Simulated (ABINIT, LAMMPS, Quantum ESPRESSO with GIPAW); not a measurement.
# NMR parameters of a model of aluminosilicate glass, Si8Al8O28

Aim: build a small model, relax it by DFT, and compute the NMR parameters of every atom, sorted by its surroundings. The system is an aluminosilicate glass of 44 atoms, Si8Al8O28.

### Step 1. Making the glass

A disordered network takes many picoseconds of dynamics to form, which is cheap only with a classical potential.

8 SiO2 and 4 Al2O3 are placed at random in a cube, melted at 4000 K and cooled at 100 K/ps under a pair potential with partial charges, then annealed from 600 K and put through a short minimisation. The parameters are a working set for making starting structures, not a validated force field for this composition.

Contents of glass.data:

```
glass

44 atoms
3 atom types

0 8.4716 xlo xhi
0 8.4716 ylo yhi
0 8.4716 zlo zhi

Masses

1 28.085 # Si
2 26.982 # Al
3 15.999 # O

Atoms # charge

1 1 2.4000 1.9277 5.1032 0.8152
2 1 2.4000 1.8265 1.2540 0.0546
3 1 2.4000 4.1257 1.7682 8.3940
4 1 2.4000 6.4985 4.3078 2.7928
5 1 2.4000 4.4390 5.0189 4.4721
6 1 2.4000 1.4516 7.1635 2.5194
7 1 2.4000 7.0618 2.4663 3.9977
8 1 2.4000 5.3288 7.9991 5.8973
9 2 1.8000 3.0339 1.9378 6.6558
10 2 1.8000 1.9622 3.4247 0.0868
11 2 1.8000 5.7196 0.5412 0.1389
12 2 1.8000 2.6284 3.2479 4.8012
13 2 1.8000 0.7400 4.9085 3.0676
14 2 1.8000 8.3663 5.7026 5.7479
15 2 1.8000 3.8194 8.3825 8.1192
16 2 1.8000 6.8193 7.6035 2.8036
17 3 -1.2000 1.4495 1.3064 3.6090
18 3 -1.2000 2.0782 8.2799 5.7390
19 3 -1.2000 6.5976 1.1530 6.9191
20 3 -1.2000 3.5279 6.5411 3.6562
21 3 -1.2000 5.6853 6.1614 2.0019
22 3 -1.2000 8.3960 1.3375 7.7920
23 3 -1.2000 8.0025 3.6055 5.0697
24 3 -1.2000 3.9867 4.0350 6.5006
[... 17 lines left out ...]
42 3 -1.2000 0.6826 1.3229 5.2455
43 3 -1.2000 5.6777 2.3412 1.4717
44 3 -1.2000 5.2709 2.4906 4.9456
```

Contents of in.glass:

```
units metal
atom_style charge
boundary p p p
read_data glass.data
pair_style hybrid/overlay coul/dsf 0.25 8.0 pedone 5.5
pair_coeff * * coul/dsf
pair_coeff 1 1 pedone 0 1 1 20 # Si-Si
pair_coeff 1 2 pedone 0 1 1 20 # Si-Al
pair_coeff 1 3 pedone 0.340554 2.0067 2.1 1 # Si-O
pair_coeff 2 2 pedone 0 1 1 20 # Al-Al
pair_coeff 2 3 pedone 0.361581 1.900442 2.164818 0.9 # Al-O
pair_coeff 3 3 pedone 0.042395 1.379316 3.618701 22 # O-O
neigh_modify every 1 delay 0 check yes one 4000
minimize 1e-6 1e-6 300 3000
reset_timestep 0
timestep 0.001
velocity all create 4000 5459 mom yes rot yes
thermo_style custom step temp pe press vol density
thermo 5000
fix 1 all nvt temp 4000 4000 0.1
run 20000
unfix 1
timestep 0.002
thermo 1541
dump 1 all custom 3700 quench.dump id type xs ys zs
dump_modify 1 sort id
fix 2 all nvt temp 4000 300 0.1
run 18500
unfix 2
undump 1
thermo 2500
fix 3 all npt temp 600 300 0.1 iso 1.0 1.0 1.0
run 15000
unfix 3
fix 4 all box/relax iso 0.0
minimize 1e-10 1e-8 2000 20000
write_dump all custom final.dump id type xs ys zs modify sort id
```

On the command line:

```bash
> lmp -in in.glass -log none -nocite
```

The log of the run:

```text
LAMMPS
  orthogonal box = (0 0 0) to (8.4716 8.4716 8.4716)
  44 atoms
   Step          Temp          E_pair         E_mol          TotEng         Press
         0   0             -273.78641      0             -273.78641      206337.11
        86   0             -689.01473      0             -689.01473     -12266.918
86 steps with 44 atoms
Minimization stats:
  Stopping criterion = linesearch alpha is zero
  Energy initial, next-to-last, final =
     -273.786407954045   -689.01473329607   -689.01473329607
   Step          Temp          PotEng         Press          Volume        Density
         0   4000          -689.01473      26791.609      607.98984      2.4266888
      5000   4136.0559     -665.85213     -13555.846      607.98984      2.4266888
     10000   3993.398      -663.79195      28613.501      607.98984      2.4266888
     15000   4686.5264     -665.24839      24515.724      607.98984      2.4266888
     20000   3771.2841     -665.97267     -14195.659      607.98984      2.4266888
20000 steps with 44 atoms
   Step          Temp          PotEng         Press          Volume        Density
     20000   3771.2841     -665.97267     -14195.659      607.98984      2.4266888
     20033   4046.8231     -666.75718     -16094.531      607.98984      2.4266888
     21574   3043.8834     -667.76504     -99324.762      607.98984      2.4266888
     23115   3739.4002     -671.31633     -2435.7421      607.98984      2.4266888
     24656   2799.8354     -673.47152     -33764.836      607.98984      2.4266888
     26197   2529.9741     -673.64202     -9355.2084      607.98984      2.4266888
     27738   1968.9554     -681.35699     -21398.722      607.98984      2.4266888
     29279   2100.0785     -680.4913       9053.3694      607.98984      2.4266888
     30820   1895.1306     -684.5131       8554.2546      607.98984      2.4266888
     32361   1308.0481     -688.11987     -26742.08       607.98984      2.4266888
     33902   1159.0063     -688.40315     -15401.639      607.98984      2.4266888
     35443   872.74088     -689.59638     -18335.368      607.98984      2.4266888
     36984   694.51813     -692.07506     -23410.695      607.98984      2.4266888
     38500   408.10234     -693.71703     -46122.59       607.98984      2.4266888
18500 steps with 44 atoms
   Step          Temp          PotEng         Press          Volume        Density
     38500   408.10234     -693.71703     -46122.59       607.98984      2.4266888
     40000   525.2866      -693.00092      8870.9786      571.58115      2.5812645
     42500   527.43859     -693.99593     -17524.731      538.70882      2.7387747
     45000   403.18376     -693.17599     -14488.15       545.0101       2.7071097
     47500   396.80103     -694.33241      13936.144      541.48064      2.7247551
     50000   313.47457     -694.48064     -4209.6779      545.83584      2.7030143
     52500   328.16984     -694.8797      -485.78275      539.25893      2.7359808
     53500   331.99246     -694.96021      14074.84       545.59068      2.704229
15000 steps with 44 atoms
WARNING: Energy due to 1 extra global DOFs will be included in minimizer energies
   Step          Temp          PotEng         Press          Volume        Density
     53500   331.99246     -694.96021      14074.84       545.59068      2.704229
     53510   331.99246     -694.96463      12826.183      545.9681       2.7023596
10 steps with 44 atoms
Minimization stats:
  Stopping criterion = energy tolerance
  Energy initial, next-to-last, final =
     -694.960214180162  -694.964630351072  -694.964630365811
```

### Step 2. Relaxing the model

NMR parameters follow bond lengths and angles closely, so the start is relaxed by DFT first. Cell and atoms are free.

This step: DFT, PBE, plane-wave PAW (pslibrary 1.0.0 recipes), relaxation (Quantum ESPRESSO with GIPAW 8.0dev (patched build)).

Contents of relax.in:

```
&control
  calculation = 'vc-relax'
  prefix = 'x'
  outdir = './tmp/'
  pseudo_dir = './'
  nstep = 90
  forc_conv_thr = 0.00194477
  etot_conv_thr = 2.0d-04
/
&system
  ibrav = 0
  nat = 44
  ntyp = 3
  ecutwfc = 50
  ecutrho = 330
  nbnd = 112
  nosym = .true.
/
&electrons
  conv_thr = 1.0d-06
  mixing_beta = 0.6
  electron_maxstep = 100
/
&ions
/
&cell
  press_conv_thr = 3
/
ATOMIC_SPECIES
  Si 28.085 Si.pbe-n-kjpaw_psl.1.0.0-gipaw.UPF
  Al 26.982 Al.pbe-n-kjpaw_psl.1.0.0-gipaw.UPF
  O 15.999 O.pbe-n-kjpaw_psl.1.0.0-gipaw.UPF
CELL_PARAMETERS angstrom
  8.17314286 0.00000000 0.00000000
  0.00000000 8.17314286 0.00000000
  0.00000000 0.00000000 8.17314286
ATOMIC_POSITIONS crystal
  Si 0.91354500 0.79524800 0.83463500
  Si 0.01989900 0.91670300 0.45611000
  Si 0.37890300 0.40154600 0.68718100
  Si 0.77779400 0.37634900 0.71661300
  Si 0.24508100 0.10125000 0.03632300
  Si 0.60674800 0.67078800 0.99352600
  Si 0.56677600 0.30480700 0.14592300
  Si 0.31038900 0.02909700 0.66333400
  Al 0.27738700 0.74600000 0.09855300
  Al 0.90254800 0.16336400 0.99347100
  Al 0.10291100 0.46085600 0.96515900
  Al 0.22786400 0.57984200 0.35407800
  Al 0.72210700 0.98303100 0.22889100
  Al 0.50990200 0.80305800 0.45025700
  Al 0.87162400 0.65568900 0.49626200
  Al 0.58504700 0.17872000 0.49741500
  O 0.61161200 0.48015000 0.07290000
  O 0.42402300 0.71371700 0.96656800
  O 0.88065900 0.35373100 0.87606000
  O 0.57424500 0.42109900 0.73661800
  O 0.05250500 0.72317000 0.39462200
  O 0.08838500 0.22282000 0.05206200
  O 0.26061000 0.04151400 0.84288500
  O 0.40571900 0.19487700 0.62006800
  O 0.74090400 0.19650800 0.63545400
  O 0.42963300 0.87534300 0.62309500
  O 0.22040900 0.94663100 0.12578700
  O 0.18625500 0.54391900 0.14868500
  O 0.72081400 0.17491400 0.10402300
  O 0.56772300 0.31291100 0.33784900
  O 0.24175000 0.40560800 0.81953000
  O 0.37490900 0.72134900 0.30272100
  O 0.68617400 0.70482000 0.45007200
  O 0.87613300 0.46866600 0.58378200
  O 0.93169500 0.82379800 0.62269200
  O 0.56815900 0.00395100 0.38177200
  O 0.89894900 0.00330700 0.34171500
  O 0.40861600 0.21064900 0.08162800
  O 0.91647000 0.96274200 0.91838300
  O 0.67603000 0.82147600 0.12057100
  O 0.74338200 0.69283800 0.85577000
  O 0.31310800 0.48792300 0.51978300
  O 0.16017600 0.00785100 0.53526200
  O 0.05765200 0.67710800 0.90342900
K_POINTS crystal
  1
  0.25 0.25 0.25 1
```

On the command line:

```bash
> mpirun -np 4 pw.x -in relax.in > relax.out
```

The log of the run:

```text
WARNING: with nosym the typed k points are used as they stand, and they do not fill a uniform mesh. If they are an irreducible set, use K_POINTS automatic, or type the whole mesh

     bravais-lattice index     =            0
     lattice parameter (alat)  =      15.4450  a.u.
     unit-cell volume          =    3684.3754 (a.u.)^3
     number of atoms/cell      =           44
     number of atomic types    =            3
     number of electrons       =       224.00
     number of Kohn-Sham states=          112
     kinetic-energy cutoff     =      50.0000  Ry
     charge density cutoff     =     330.0000  Ry
     scf convergence threshold =      1.0E-06
     mixing beta               =       0.6000
     number of iterations used =            8  plain     mixing
     energy convergence thresh.=      2.0E-04
     force convergence thresh. =      1.9E-03
     press convergence thresh. =      3.0E+00
     Exchange-correlation= SLA-PW-PBX-PBC
                           (   1   4   3   4   0   0   0)
     nstep                     =           90

     celldm(1)=  15.445002  celldm(2)=   0.000000  celldm(3)=   0.000000
     celldm(4)=   0.000000  celldm(5)=   0.000000  celldm(6)=   0.000000

     crystal axes: (cart. coord. in units of alat)
               a(1) = (   1.000000   0.000000   0.000000 )
               a(2) = (   0.000000   1.000000   0.000000 )
               a(3) = (   0.000000   0.000000   1.000000 )

     reciprocal axes: (cart. coord. in units 2 pi/alat)
               b(1) = (  1.000000  0.000000  0.000000 )
               b(2) = (  0.000000  1.000000  0.000000 )
               b(3) = (  0.000000  0.000000  1.000000 )
[...]
atomic species   valence    mass     pseudopotential
     Si                4.00    28.08500     Si( 1.00)
     Al                3.00    26.98200     Al( 1.00)
     O                 6.00    15.99900     O ( 1.00)

     No symmetry found

   Cartesian axes

     site n.     atom                  positions (alat units)
         1        Si     tau(   1) = (   0.9135450   0.7952480   0.8346350  )
         2        Si     tau(   2) = (   0.0198990   0.9167030   0.4561100  )
         3        Si     tau(   3) = (   0.3789030   0.4015460   0.6871810  )
         4        Si     tau(   4) = (   0.7777940   0.3763490   0.7166130  )
         5        Si     tau(   5) = (   0.2450810   0.1012500   0.0363230  )
         6        Si     tau(   6) = (   0.6067480   0.6707880   0.9935260  )
         7        Si     tau(   7) = (   0.5667760   0.3048070   0.1459230  )
         8        Si     tau(   8) = (   0.3103890   0.0290970   0.6633340  )
         9        Al     tau(   9) = (   0.2773870   0.7460000   0.0985530  )
        10        Al     tau(  10) = (   0.9025480   0.1633640   0.9934710  )
        11        Al     tau(  11) = (   0.1029110   0.4608560   0.9651590  )
        12        Al     tau(  12) = (   0.2278640   0.5798420   0.3540780  )
        13        Al     tau(  13) = (   0.7221070   0.9830310   0.2288910  )
        14        Al     tau(  14) = (   0.5099020   0.8030580   0.4502570  )
        15        Al     tau(  15) = (   0.8716240   0.6556890   0.4962620  )
        16        Al     tau(  16) = (   0.5850470   0.1787200   0.4974150  )
        17        O      tau(  17) = (   0.6116120   0.4801500   0.0729000  )
        18        O      tau(  18) = (   0.4240230   0.7137170   0.9665680  )
        19        O      tau(  19) = (   0.8806590   0.3537310   0.8760600  )
        20        O      tau(  20) = (   0.5742450   0.4210990   0.7366180  )
        21        O      tau(  21) = (   0.0525050   0.7231700   0.3946220  )
        22        O      tau(  22) = (   0.0883850   0.2228200   0.0520620  )
[...]
42        O      tau(  42) = (   0.3131080   0.4879230   0.5197830  )
        43        O      tau(  43) = (   0.1601760   0.0078510   0.5352620  )
        44        O      tau(  44) = (   0.0576520   0.6771080   0.9034290  )

     number of k points=     1
                       cart. coord. in units 2pi/alat
[...]
Dense  grid:   373221 G-vectors     FFT dimensions: (  90,  90,  90)

     Smooth grid:   175829 G-vectors     FFT dimensions: (  72,  72,  72)

     Check: negative core charge=   -0.000003

     Initial potential from superposition of free atoms

     starting charge     223.9772, renormalised to     224.0000
     Starting wfcs are  176 randomized atomic wfcs

     Self-consistent Calculation
[...]
[... 554 further iterations ...]
[...]
End of self-consistent calculation
     [one-electron energies left out]
[...]
total all-electron energy =    -12744.866537 Ry
[...]
The total energy is the sum of the following terms:
[...]
one-center paw contrib.   =    -830.04507803 Ry

     convergence has been achieved in  21 iterations

     Forces acting on atoms (cartesian axes, Ry/au):
[...]
Total force =     0.005947     Total SCF correction =     0.000114

     Computing stress (Cartesian axis) and pressure

          total   stress  (Ry/bohr**3)                   (kbar)     P=        1.50
   0.00000762   0.00000227  -0.00000841            1.12        0.33       -1.24
   0.00000227   0.00000527  -0.00000679            0.33        0.78       -1.00
  -0.00000841  -0.00000679   0.00001767           -1.24       -1.00        2.60

     Rough estimate of the error that the scf leaves in this stress (largest component):     0.08 kbar

     XML data file, charge density, pseudopotentials, collected wavefunctions

   JOB DONE.
```

Elapsed: 70 min, on 4 MPI ranks of Arm Neoverse V2, shared host; peak memory 1.8 GiB.

Step by step (22 of 55):

```
step  energy less that of the first step (eV)  largest force (eV/Å)  volume (Å³)
   1                                   0.0000                6.3488       545.97
   4                                  -3.5947                1.8077       572.89
   6                                  -4.0033                0.5915       569.02
   9                                  -4.2658                0.4559       570.86
  11                                  -4.3769                0.3607       572.81
  14                                  -4.4987                0.3683       576.48
  16                                  -4.5516                0.3189       578.48
  19                                  -4.6356                0.2223       582.39
  22                                  -4.6874                0.1912       584.52
  24                                  -4.7184                0.1822       585.10
  27                                  -4.7472                0.1248       585.23
  29                                  -4.7607                0.1572       584.86
  32                                  -4.7787                0.1170       582.58
  34                                  -4.7887                0.0994       581.45
  37                                  -4.7997                0.0855       580.52
  40                                  -4.8089                0.0866       579.22
  42                                  -4.8172                0.1016       577.98
  45                                  -4.8309                0.1039       576.01
  47                                  -4.8384                0.0922       574.83
  50                                  -4.8471                0.1077       573.95
  52                                  -4.8507                0.0601       573.90
  55                                  -4.8795                0.0510       574.05
```

```
     cell as run  before  after  change
           a (Å)   8.173  8.018  -1.9 %
           b (Å)   8.173  8.324  +1.8 %
           c (Å)   8.173  8.642  +5.7 %
           α (°)   90.00  92.81  +3.1 %
           β (°)   90.00  94.81  +5.3 %
           γ (°)   90.00  90.40  +0.4 %
volume (Å³/atom)   12.41  13.05  +5.1 %
```

The atoms that moved most (Å, as changes of fractional coordinates times the final cell):

```
atom      dx      dy      dz  length
 O23   0.746   0.320   0.011   0.811
 O43  -0.108  -0.361   0.681   0.778
 O32  -0.525   0.337   0.035   0.625
 Si2  -0.180  -0.315   0.456   0.583
 O33  -0.393  -0.294  -0.298   0.574
 O40   0.500  -0.188   0.152   0.556
Al15  -0.425  -0.275   0.096   0.516
 O21  -0.332  -0.262   0.253   0.493
```

The last row is the closing SCF, with the plane waves laid anew for the final cell, so its energy isn't on the footing of the rows before.

### Step 3. Electric field gradients

Nuclei with spin above ½ feel the field gradient, which sets the width and offset of their lines. It is a ground-state property, so one SCF run gives it.

This step: DFT, PBE, plane-wave PAW (JTH 2.0), scalar-relativistic, field gradients, on the relaxed atoms.

Contents of run.abi:

```
acell 3*1.0 Angstrom
rprim
  8.01067569 -0.03418426 -0.34654555
  -0.03140962 8.32125168 -0.20926838
  -0.35209795 -0.20765394 8.63238703
natom 44
ntypat 3
znucl 14 13 8
typat 1 1 1 1 1 1 1 1 2 2 2 2 2 2 2 2 3 3 3 3 3 3 3 3 3 3 3 3 3 3 3 3 3 3 3 3 3 3 3 3 3 3 3 3
xred
  0.89923662 0.79000342 0.84073476
  -0.00044884 0.88000443 0.50727951
[... 36 atom lines left out ...]
  0.90170337 0.97405034 0.90390139
  0.73927240 0.79962554 0.14016754
  0.73454013 0.67993984 0.86717797
  0.28578719 0.48490270 0.49248833
  0.14994948 -0.03367041 0.61270873
  0.06789227 0.68969904 0.90018747
pseudos "Si_PBE_JTH.xml, Al_PBE_JTH.xml, O_PBE_JTH.xml"
ecut 20
pawecutdg 40
pawovlp -1
kptopt 2
ngkpt 2 2 2
nshiftk 1
shiftk 0.5 0.5 0.5
nsym 1
chkprim 0
nband 112
occopt 1
nstep 60
tolvrs 1d-12
optforces 0
optstress 0
prtwf 0
prtden 0
prteig 0
prtebands 0
prtgsr 0
nucefg 2
quadmom 0.0 0.1466 -0.02558
```

On the command line:

```bash
> mpirun -np 4 abinit run.abi > log
```

The log of the run:

```text
[... echo of the input and SCF cycles left out ...]
Electric Field Gradient Calculation
[...]
atom :    1   typat :    1
[...]
Nuclear quad. mom. (barns) :    0.0000   Cq (MHz) :    0.0000   eta :    0.0000
[...]
atom :    2   typat :    1
[...]
Nuclear quad. mom. (barns) :    0.0000   Cq (MHz) :    0.0000   eta :    0.0000
[...]
atom :    3   typat :    1
[...]
Nuclear quad. mom. (barns) :    0.0000   Cq (MHz) :    0.0000   eta :    0.0000
[...]
atom :    4   typat :    1
[...]
Nuclear quad. mom. (barns) :    0.0000   Cq (MHz) :    0.0000   eta :    0.0000
[...]
atom :    5   typat :    1
[...]
Nuclear quad. mom. (barns) :    0.0000   Cq (MHz) :    0.0000   eta :    0.0000
[...]
atom :    6   typat :    1
[...]
Nuclear quad. mom. (barns) :    0.0000   Cq (MHz) :    0.0000   eta :    0.0000
[...]
atom :    7   typat :    1
[...]
Nuclear quad. mom. (barns) :    0.0000   Cq (MHz) :    0.0000   eta :    0.0000
[...]
atom :    8   typat :    1
[...]
Nuclear quad. mom. (barns) :    0.0000   Cq (MHz) :    0.0000   eta :    0.0000
[...]
atom :    9   typat :    2
[...]
Nuclear quad. mom. (barns) :    0.1466   Cq (MHz) :    9.6558   eta :    0.7916
[...]
atom :   10   typat :    2
[...]
Nuclear quad. mom. (barns) :    0.1466   Cq (MHz) :   11.5839   eta :    0.9178
[...]
atom :   40   typat :    3
[...]
Nuclear quad. mom. (barns) :   -0.0256   Cq (MHz) :   -4.2856   eta :    0.3342
[...]
atom :   41   typat :    3
[...]
Nuclear quad. mom. (barns) :   -0.0256   Cq (MHz) :   -5.2284   eta :    0.2736
[...]
atom :   42   typat :    3
[...]
Nuclear quad. mom. (barns) :   -0.0256   Cq (MHz) :   -4.9874   eta :    0.1803
[...]
atom :   43   typat :    3
[...]
Nuclear quad. mom. (barns) :   -0.0256   Cq (MHz) :   -5.4012   eta :    0.1854
[...]
atom :   44   typat :    3
[...]
Nuclear quad. mom. (barns) :   -0.0256   Cq (MHz) :    3.9277   eta :    0.9069
[...]
```

The largest coupling is 22.9 MHz, on Al15 (Al[4]).

[end of part 1 of 3]

[Banner, clock, file and message-heading lines were taken out of the pw.x and gipaw.x logs.]

[Logs are printed without paths, hosts, clocks, repeated set-up lines and the standing remarks that a program may print on its own settings, such as how far it seeks lower states.]

[Hosts, paths, dates, database ids (printed as entryN), source tags and the programs' standing remarks are cut or masked in the printed files.]

[Where a shifted k mesh is named, it is that of the shielding runs; field gradients and relaxations by the unnamed code can have run on the unshifted mesh.]
